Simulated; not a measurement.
# The 2H-WSSe bilayer (2H stacking) under a gate, part 2 of 4

How does the 2H-WSSe bilayer (2H stacking) take up charge from its gate?

Plane-wave DFT, PBE-D3(BJ), built-in PAW (the session's first sound run).

So far. Step 2 (Relaxation): The lattice constant a goes from 3.250 to 3.218 Å.

**3. Gated layer, added electrons 0**

The slab is cut off from its images along the normal. A charged sheet stands for each gate, the layer takes the opposite charge, and a barrier ahead of the sheet keeps electrons from leaking to it. The uncharged case sets the zero; a dense mesh is needed because few carriers fill a small part of the zone.

The cell differs from the one that the last finished run ended in (c 51.560 → 49.801 Å).

input.yaml reads:

```yaml
crystal:
  lattice:
    - [3.2182605959, 0.0, 0.0]
    - [-1.6091302979, 2.787095432, 0.0]
    - [0.0, 0.0, 49.801182126]
  atoms:
    - { symbol: Se, position: [0.3333333333, 0.6666666667, 0.4046088695] }
    - { symbol: W, position: [0.0, 0.0, 0.4391213419] }
    - { symbol: S, position: [0.3333333333, 0.6666666667, 0.4700777201] }
    - { symbol: Se, position: [0.0, 0.0, 0.5299035962] }
    - { symbol: W, position: [0.3333333333, 0.6666666667, 0.5643994279] }
    - { symbol: S, position: [0.0, 0.0, 0.5953911305] }
  periodic: [true, true, false]
  symmetry: { detect: true }
kpoints:
  mp_grid: { grid: [54, 54, 1] }
  band_path:
    path: [[0, 0, 0], [0.5, 0, 0], [0.33333333, 0.33333333, 0], [0, 0, 0]]
    npoints: 16
hamiltonian:
  xc: pbe
  dispersion: d3bj
scf:
  occupations: { method: fermi_dirac, width: 0.02585 }
  convergence: { dr2_threshold: 1.0e-10 }
output:
  forces: true
  eigenvalues: true
  dos: { projected: true, e_range: [-3, 3], de: 0.01 }
  write_potential: true
  write_density: true
  volumetric_format: npy
  elf: true
external_charges:
  - { charge: 0, barrier: 10, axis: 3, height: 33.151, sigma: 0.25 }
```

Run with:

```console
> dft run input.yaml --threads 4 --pin off --max-ram 12288MiB --backend cpu --events-out ev --progress --plain --runs-dir out
```

Numbers of over 12 decimals in the logs are rounded to 6 here.

What it wrote:

```text
[...]
Crystal: 6 atoms, lattice volume = 446.697 Å³
Basis set: ecut = 420 eV, 8879 PW (Γ), exchange–correlation on 48×48×720 points (8 copies of the dense FFT grid, shifted against one another)
Bands: 44, of which v1, the nominal top of the filled ones, is band 36 counted from 1 (35 counted from 0)
Symmetry: 6 space group operations
[...]
k-points: 271 of 2916 (time reversal used)
[...]
SCF iter   1: F=—  HF=-33518.265067 eV  |F-HF|=—  |Δ(HF+E_count)|=         —  Δρ=2.84e-3  dr2=1.25e-1  ethr=1.77e-3  ⟨swp⟩=17.1  Hψ=84058  notcnv=0  defer=48
[...]
SCF iter  15: F=-33518.270636 eV  HF=-33518.270636 eV  |F-HF|=1.16e-10  |Δ(HF+E_count)|=  7.28e-12  Δρ=4.06e-8  dr2=4.88e-11  ethr=1.00e-12  ⟨swp⟩=9.8  Hψ=78998  notcnv=0
SCF 1 converged in 15 iterations: F = -33518.270636 eV  dr2 = 4.88e-11
[...]
NSCF: frozen V_eff on 49 k-points
WARN: The output density's exchange-correlation potential varies sharply where the density is thin. Do not read a vacuum level from v_tot or v_xc, or from such a field of the output density. On a cell that repeats whose density bears no net charge and no dipole along the vacuum's axis use v_es (v_loc + v_h of the components); under efield.dipole_correction with no amplitude use v_es + v_field, which holds any externa [...]
SCF converged after 15 iterations
Free energy (F): -33518.270636 eV
[...]
Internal energy: -33518.270636 eV  (E = F + TS)
E sigma→0 (E₀):  -33518.270636 eV
Fermi energy:    -4.483889 eV
[...]
--- Forces (eV/Å), atoms and charges each counted from 1 ---
  atom   1  Se     0.00000000    -0.00000000     0.00262005
  atom   2  W     -0.00000000     0.00000000    -0.00161511
  atom   3  S      0.00000000     0.00000000    -0.00261985
  atom   4  Se    -0.00000000     0.00000000     0.00318161
  atom   5  W      0.00000000    -0.00000000    -0.00047173
  atom   6  S      0.00000000    -0.00000000    -0.00533997
  external charge   1     0.00000000     0.00000000     0.00424348
  max |Σ_I F_I| component, the external charges' with the atoms': 1.53e-6 eV/Å
--- Band table (eV; the first three rows and the last of 271) ---
  k-point 0: bands = [... 32 lower, -6.2743, -6.2743, -5.6594, -4.9688, -2.7540, -2.7540, -2.4899, -2.4899, ... 4 higher]
  k-point 1: bands = [... 32 lower, -6.2828, -6.2795, -5.6573, -4.9751, -2.7597, -2.7468, -2.5151, -2.4935, ... 4 higher]
  k-point 2: bands = [... 32 lower, -6.3078, -6.2940, -5.6525, -4.9941, -2.7761, -2.7278, -2.5855, -2.5017, ... 4 higher]
  k-point 270: bands = [... 32 lower, -7.9597, -7.4309, -5.7229, -5.0739, -3.8862, -3.2353, -2.8118, -1.9285, ... 4 higher]
```

Wall time 4.4 min (4 threads of Arm Neoverse V2, shared host); peak memory 3.4 GiB; 17 min of CPU time.

Numbers from this step:

- gap on the k-mesh: 1.005 eV
- gap along the path: 1.008 eV
- smallest direct gap along the path: 1.188 eV
- gap, the smaller of path and mesh: 1.005 eV
- potential beyond the upper barrier and gate, less the barrier, from the Fermi level: 5.164 eV

Running mean over a fixed 2.6 Å (it still follows the layers) of the planar mean; beyond a gate it holds the 10 eV model barrier. Table of electron's electrostatic potential energy less the Fermi level by z:

z (Å), electron's electrostatic potential energy less the Fermi level (eV) and a bar from the least value:
```
        4        3.8 #################
        5        3.8 #################
        6        3.8 #################
        7        3.8 #################
        8        3.8 #################
        9        3.8 #################
       10        3.8 #################
       11        3.8 #################
       12        3.8 #################
       13        3.8 #################
       14        3.8 #################
       15        3.8 #################
       16        3.8 #################
       17        3.8 #################
       18        3.2 #################
       19       -0.2 #############
       20       -4.4 ########
       21      -10.5 #
       22      -11.6 
       23       -9.6 ##
       24       -2.9 ##########
       25       -0.7 ############
       26       -2.7 ##########
       27       -8.8 ###
       28      -10.8 #
       29      -10.3 #
       30       -3.2 #########
       31        1.9 ###############
       32        5.7 ###################
       33        9.6 ########################
       34       13.4 ############################
       35       15.2 ##############################
       36       15.2 ##############################
       37       15.2 ##############################
       38       15.2 ##############################
       39       15.2 ##############################
       40       15.2 ##############################
       41       15.2 ##############################
       42       15.2 ##############################
       43       15.2 ##############################
       44       15.2 ##############################
       45       15.2 ##############################
       46       15.2 ##############################
```

The density of states has structure finer than the step of the table below, so its rows give means over 0.2 eV, whole bins alone (the curve runs from -3 to 2.32 eV). Peaks (eV: height): -2.80: 12.4, -2.43: 10.2, -1.95: 7.72, 1.48: 8.07, 1.93: 9.26, 2.10: 10.4, 2.23: 8.98.

The density of states by energy, zero at the Fermi level of the run, which the smearing sets inside the gap; means over each step:

energy (eV), density of states (states/eV a cell) and a bar:
```
     -2.8        6.3 ########################
     -2.6        5.1 ####################
     -2.4        5.2 ####################
     -2.2        3.7 ##############
     -2.0        5.5 #####################
     -1.8        4.2 ################
     -1.6        2.6 ##########
     -1.4        3.5 #############
     -1.2        4.0 ###############
     -1.0        1.8 #######
     -0.8        1.1 ####
     -0.6        0.6 ##
     -0.4        0.0 
     -0.2        0.0 
      0.0        0.0 
      0.2        0.0 
      0.4        0.0 
      0.6        1.6 ######
      0.8        2.7 ##########
      1.0        2.5 #########
      1.2        2.8 ###########
      1.4        7.0 ###########################
      1.6        5.8 ######################
      1.8        5.6 ######################
      2.0        6.8 ##########################
      2.2        7.8 ##############################
```

Projected DOS per atom over height of the atomic layer and energy from the Fermi level. Layers: Se W S Se W S from below.

Ten even steps from '0' (0.00 states/eV) to '9' (3.24 states/eV), each cell a mean:
```
141292
151271
172030
292140
161010
140000
140000
010000
000000
000000
000000
000000
000010
000030
000152
020131
031010
162321
021321
221423
321413
321212
```
Columns: height of the atomic layer (Å) from 20.1 to 29.7 (not evenly spaced); rows upwards: energy from the Fermi level (eV) from -2.98 to 2.32.

The electronic bands at the labelled points (eV, zero at the Fermi level of the run, which the smearing sets inside the gap):

| point | band 33 | band 34 | band 35 | band 36 | band 37 | band 38 | band 39 | band 40 |
| --- | --- | --- | --- | --- | --- | --- | --- | --- |
| Γ | -1.79 | -1.79 | -1.18 | -0.48 | 1.73 | 1.73 | 1.99 | 1.99 |
| halfway | -2.33 | -2.13 | -2.01 | -1.43 | 0.81 | 1.31 | 1.51 | 1.97 |
| M | -2.19 | -2.18 | -1.53 | -1.51 | 1.53 | 1.79 | 2.17 | 2.48 |
| halfway | -3.24 | -2.77 | -1.60 | -0.94 | 1.20 | 1.84 | 2.10 | 2.25 |
| K | -3.48 | -2.95 | -1.24 | -0.59 | 0.60 | 1.25 | 1.67 | 2.56 |
| halfway | -2.60 | -2.01 | -1.94 | -1.29 | 0.52 | 1.22 | 1.40 | 1.86 |
| Γ | -1.79 | -1.79 | -1.18 | -0.48 | 1.73 | 1.73 | 1.99 | 1.99 |

Electrostatic potential energy in the ca plane at fractional y = 0.667, with atoms of Se and S and W within 0.2 Å of it. With pseudopotentials it is smooth inside the atoms' cores, unlike the true potential.

Ten even steps from '0' (-49 eV) to '9' (-1 eV), each cell a mean:
```
99999999999999999999988655789999999876788888
99999999999999999999998655789999999876789889
99999999999999999987778777788889999988887667
99999999999999999855557888863358999999873102
99999999999999999756755898721216999999850000
99999999999999999657755898721216999999850000
99999999999999999855546888852248999999862001
99999999999999999986678777887789999988887556
```
Columns run along c (16.0 Å, from fractional 0.26 to 0.58 of the cell; values clipped at the 3rd and 97th percentile), rows up along a (3.2 Å). Atoms in or near the plane, at fractional coordinates: Se at (0.40, 0.33), S at (0.47, 0.33), W at (0.56, 0.33).

Valence density in the ca plane at fractional y = 0.667, with atoms of Se and S and W within 0.2 Å of it. It is the smooth field of the valence electrons, not physical close to the nuclei.

Values in e/Å³, 5 rows by 16 columns, each cell a mean:
```
 0  0  0  0  0  0  0  0  0  1  0  0  0  1  0  0
 0  0  0  0  0  0  0  0  0  0  0  0  0  0  0  1
 0  0  0  0  0  0  1  7  0  0  1  1  0  0  1  4
 0  0  0  0  0  0  2 15  1  1  1  1  0  0  2  4
 0  0  0  0  0  0  0  1  0  0  1  0  0  0  1  1
```
Columns run along c (16.0 Å, from fractional 0.26 to 0.58 of the cell), rows up along a (3.2 Å). Atoms in or near the plane, at fractional coordinates: Se at (0.40, 0.33), S at (0.47, 0.33), W at (0.56, 0.33).

ELF in the ca plane at fractional y = 0.667, with atoms of Se and S and W within 0.2 Å of it. It is the smooth field of the valence electrons, not physical close to the nuclei.

Values, 5 rows by 16 columns, each cell a mean:
```
0.00 0.00 0.00 0.01 0.08 0.27 0.23 0.29 0.23 0.17 0.17 0.71 0.64 0.33 0.54 0.75
0.00 0.00 0.00 0.06 0.39 0.59 0.44 0.23 0.51 0.54 0.15 0.59 0.56 0.29 0.43 0.66
0.00 0.00 0.02 0.31 0.82 0.63 0.61 0.29 0.64 0.77 0.32 0.18 0.31 0.56 0.42 0.24
0.00 0.00 0.02 0.36 0.85 0.50 0.56 0.30 0.51 0.69 0.38 0.11 0.29 0.48 0.46 0.17
0.00 0.00 0.01 0.14 0.62 0.73 0.58 0.24 0.68 0.75 0.19 0.44 0.46 0.40 0.37 0.51
```
Columns run along c (16.0 Å, from fractional 0.29 to 0.62 of the cell), rows up along a (3.2 Å). Atoms in or near the plane, at fractional coordinates: Se at (0.40, 0.33), S at (0.47, 0.33), W at (0.56, 0.33).

The gap, the smaller of path and mesh, is 1.005 eV.

**4. Gated layer, added electrons 1×10¹³ per cm²**

input.yaml, the sections that differ from step 3:

```yaml
total_charge: -0.00897
kpoints:
  mp_grid: { grid: [54, 54, 1] }
output:
  forces: true
  eigenvalues: true
  write_potential: true
  write_density: true
  volumetric_format: npy
external_charges:
  - { charge: 0, barrier: 10, axis: 3, height: 33.151, sigma: 0.25 }
  - { charge: 0.00897, axis: 3, height: 34.651, sigma: 0.5 }
# crystal, hamiltonian, scf: as in step 3
```

What it wrote:

```text
[...]
Crystal: 6 atoms, lattice volume = 446.697 Å³
Basis set: ecut = 420 eV, 8879 PW (Γ), exchange–correlation on 48×48×720 points (8 copies of the dense FFT grid, shifted against one another)
Bands: 44, of which v1, the nominal top of the filled ones, is band 36 counted from 1 (35 counted from 0)
Symmetry: 6 space group operations
[...]
k-points: 271 of 2916 (time reversal used)
[...]
SCF iter   1: F=—  HF=-33518.986996 eV  |F-HF|=—  |Δ(HF+E_count)|=         —  Δρ=2.01e-2  dr2=2.87e0  ethr=3.10e-3  ⟨swp⟩=18.9  Hψ=87263  notcnv=0
[...]
SCF iter  16: F=-33518.309300 eV  HF=-33518.309300 eV  |F-HF|=2.62e-10  |Δ(HF+E_count)|=  1.16e-10  Δρ=6.33e-8  dr2=5.03e-11  ethr=1.00e-12  ⟨swp⟩=25.3  Hψ=115557  notcnv=0
SCF 1 converged in 16 iterations: F = -33518.309300 eV  dr2 = 5.03e-11
[...]
SCF converged after 16 iterations
Free energy (F): -33518.309300 eV
[...]
Internal energy: -33518.308502 eV  (E = F + TS)
E sigma→0 (E₀):  -33518.308901 eV
Entropy (-TS):   -0.000798 eV (-0.133 meV/atom)
Fermi energy:    -3.591829 eV
[...]
--- Forces (eV/Å), atoms and charges each counted from 1 ---
  atom   1  Se     0.00000000    -0.00000000    -0.01152918
  atom   2  W     -0.00000000     0.00000000     0.01275884
  atom   3  S      0.00000000     0.00000000    -0.00241590
  atom   4  Se    -0.00000000     0.00000000    -0.00642538
  atom   5  W      0.00000000    -0.00000000     0.01240699
  atom   6  S     -0.00000000    -0.00000000    -0.00873190
  external charge   1     0.00000000     0.00000000     0.00474892
  external charge   2     0.00000000     0.00000000    -0.00081137
  max |Σ_I F_I| component, the external charges' with the atoms': 1.02e-6 eV/Å
--- Band table (eV; the first three rows and the last of 271) ---
  k-point 0: bands = [... 32 lower, -5.9779, -5.9779, -5.3036, -4.6452, -2.3343, -2.3343, -2.0638, -2.0638, ... 4 higher]
  k-point 1: bands = [... 32 lower, -5.9864, -5.9817, -5.3019, -4.6518, -2.3399, -2.3272, -2.0889, -2.0672, ... 4 higher]
  k-point 2: bands = [... 32 lower, -6.0112, -5.9925, -5.2978, -4.6718, -2.3561, -2.3088, -2.1593, -2.0749, ... 4 higher]
  k-point 270: bands = [... 32 lower, -7.5745, -7.1367, -5.2990, -4.7758, -3.4607, -2.9403, -2.4146, -1.5850, ... 4 higher]
```

Elapsed: 3.7 min, on 4 threads; peak memory 3.3 GiB; 15 min of CPU time.

Numbers from this step:

* energy at zero smearing: -33518.3089 eV
* potential beyond the upper barrier and gate, less the barrier, from the Fermi level: 3.837 eV

Against the uncharged case this takes +1.33 V.

**5. Gated layer, added electrons 2×10¹³ per cm²**

Edit input.yaml of step 4 so:

```diff
@@ -14,3 +14,3 @@
   symmetry: { detect: true }
-total_charge: -0.00897
+total_charge: -0.017939
 kpoints:
@@ -31,2 +31,2 @@
   - { charge: 0, barrier: 10, axis: 3, height: 33.151, sigma: 0.25 }
-  - { charge: 0.00897, axis: 3, height: 34.651, sigma: 0.5 }
+  - { charge: 0.017939, axis: 3, height: 34.651, sigma: 0.5 }
```

What it wrote:

```text
[...]
Crystal: 6 atoms, lattice volume = 446.697 Å³
Basis set: ecut = 420 eV, 8879 PW (Γ), exchange–correlation on 48×48×720 points (8 copies of the dense FFT grid, shifted against one another)
Bands: 44, of which v1, the nominal top of the filled ones, is band 36 counted from 1 (35 counted from 0)
Symmetry: 6 space group operations
[...]
k-points: 271 of 2916 (time reversal used)
[...]
--- Band table (eV; the first three rows and the last of 271) ---
  k-point 0: bands = [... 32 lower, -5.6765, -5.6765, -4.9564, -4.3110, -1.9217, -1.9217, -1.6457, -1.6457, ... 4 higher]
  k-point 1: bands = [... 32 lower, -5.6850, -5.6792, -4.9548, -4.3177, -1.9273, -1.9148, -1.6707, -1.6490, ... 4 higher]
  k-point 2: bands = [... 32 lower, -5.7097, -5.6869, -4.9512, -4.3384, -1.9433, -1.8969, -1.7409, -1.6562, ... 4 higher]
  k-point 270: bands = [... 32 lower, -7.1851, -6.8369, -4.8832, -4.4721, -3.0427, -2.6402, -2.0274, -1.2620, ... 4 higher]
[key lines of the parts left out:]
SCF converged after 17 iterations
Free energy (F): -33518.340591 eV
Fermi energy:    -3.173494 eV
```

The job ended after 3.8 min (4 threads; peak memory 3.3 GiB).

Against the uncharged case this takes +2.17 V.

**6. Gated layer, added electrons 4×10¹³ per cm²**

Edit input.yaml of step 5 so:

```diff
@@ -14,3 +14,3 @@
   symmetry: { detect: true }
-total_charge: -0.017939
+total_charge: -0.035878
 kpoints:
@@ -31,2 +31,2 @@
   - { charge: 0, barrier: 10, axis: 3, height: 33.151, sigma: 0.25 }
-  - { charge: 0.017939, axis: 3, height: 34.651, sigma: 0.5 }
+  - { charge: 0.035878, axis: 3, height: 34.651, sigma: 0.5 }
```

What it wrote:

```text
[...]
Crystal: 6 atoms, lattice volume = 446.697 Å³
Basis set: ecut = 420 eV, 8879 PW (Γ), exchange–correlation on 48×48×720 points (8 copies of the dense FFT grid, shifted against one another)
Bands: 44, of which v1, the nominal top of the filled ones, is band 36 counted from 1 (35 counted from 0)
Symmetry: 6 space group operations
[...]
k-points: 271 of 2916 (time reversal used)
[...]
--- Band table (eV; the first three rows and the last of 271) ---
  k-point 0: bands = [... 32 lower, -5.0524, -5.0524, -4.2812, -3.6179, -1.1238, -1.1238, -0.8966, -0.8966, ... 4 higher]
  k-point 1: bands = [... 32 lower, -5.0608, -5.0538, -4.2800, -3.6248, -1.1293, -1.1173, -0.9064, -0.8893, ... 4 higher]
  k-point 2: bands = [... 32 lower, -5.0854, -5.0573, -4.2771, -3.6459, -1.1450, -1.1005, -0.9387, -0.9285, ... 4 higher]
  k-point 270: bands = [... 32 lower, -6.4127, -6.2165, -4.0843, -3.8408, -2.2360, -2.0182, -1.2834, -0.5943, ... 4 higher]
[key lines of the parts left out:]
SCF converged after 16 iterations
Free energy (F): -33518.382489 eV
Fermi energy:    -2.388645 eV
```

The job ended after 3.6 min (4 threads; peak memory 3.3 GiB).

Against the uncharged case this takes +3.78 V.

**7. Gated layer, added electrons 7×10¹³ per cm²**

Edit input.yaml of step 6 so:

```diff
@@ -14,3 +14,3 @@
   symmetry: { detect: true }
-total_charge: -0.035878
+total_charge: -0.062787
 kpoints:
@@ -31,2 +31,2 @@
   - { charge: 0, barrier: 10, axis: 3, height: 33.151, sigma: 0.25 }
-  - { charge: 0.035878, axis: 3, height: 34.651, sigma: 0.5 }
+  - { charge: 0.062787, axis: 3, height: 34.651, sigma: 0.5 }
```

What it wrote:

```text
[...]
Crystal: 6 atoms, lattice volume = 446.697 Å³
Basis set: ecut = 420 eV, 8879 PW (Γ), exchange–correlation on 48×48×720 points (8 copies of the dense FFT grid, shifted against one another)
Bands: 44, of which v1, the nominal top of the filled ones, is band 36 counted from 1 (35 counted from 0)
Symmetry: 6 space group operations
[...]
k-points: 271 of 2916 (time reversal used)
[...]
--- Band table (eV; the first three rows and the last of 271) ---
  k-point 0: bands = [... 32 lower, -4.0741, -4.0741, -3.2924, -2.5611, 0.0082, 0.0082, 0.0539, 0.0539, ... 4 higher]
  k-point 1: bands = [... 32 lower, -4.0824, -4.0758, -3.2915, -2.5679, 0.0027, 0.0140, 0.0436, 0.0612, ... 4 higher]
  k-point 2: bands = [... 32 lower, -4.1066, -4.0780, -3.2895, -2.5886, -0.0131, 0.0142, 0.0282, 0.0810, ... 4 higher]
  k-point 270: bands = [... 32 lower, -5.2949, -5.2487, -2.9704, -2.8387, -1.0949, -1.0444, -0.2219, 0.4322, ... 4 higher]
[key lines of the parts left out:]
SCF converged after 15 iterations
Free energy (F): -33518.396827 eV
Fermi energy:    -1.288555 eV
```

The job ended after 3.7 min (4 threads; peak memory 3.3 GiB).

Against the uncharged case this takes +6.03 V.

[end of part 2 of 4]

[Logs are printed without paths, hosts, clocks, repeated set-up lines and the standing remarks that a program may print on its own settings, such as how far it seeks lower states.]

[Hosts, paths, dates, database ids (printed as entryN), source tags and the programs' standing remarks are cut or masked in the printed files.]

[Maps of the electrostatic potential energy from the program leave out the sawtooth potential of an applied field or a dipole correction, so their vacuum need not be flat; planar profiles and work functions include it.]

[The density of states shown here was stored with 400 of the rows of the run's finer table, so its peaks can read low, often by over a quarter, or be missed, and its means over a window can be off by a tenth or more.]
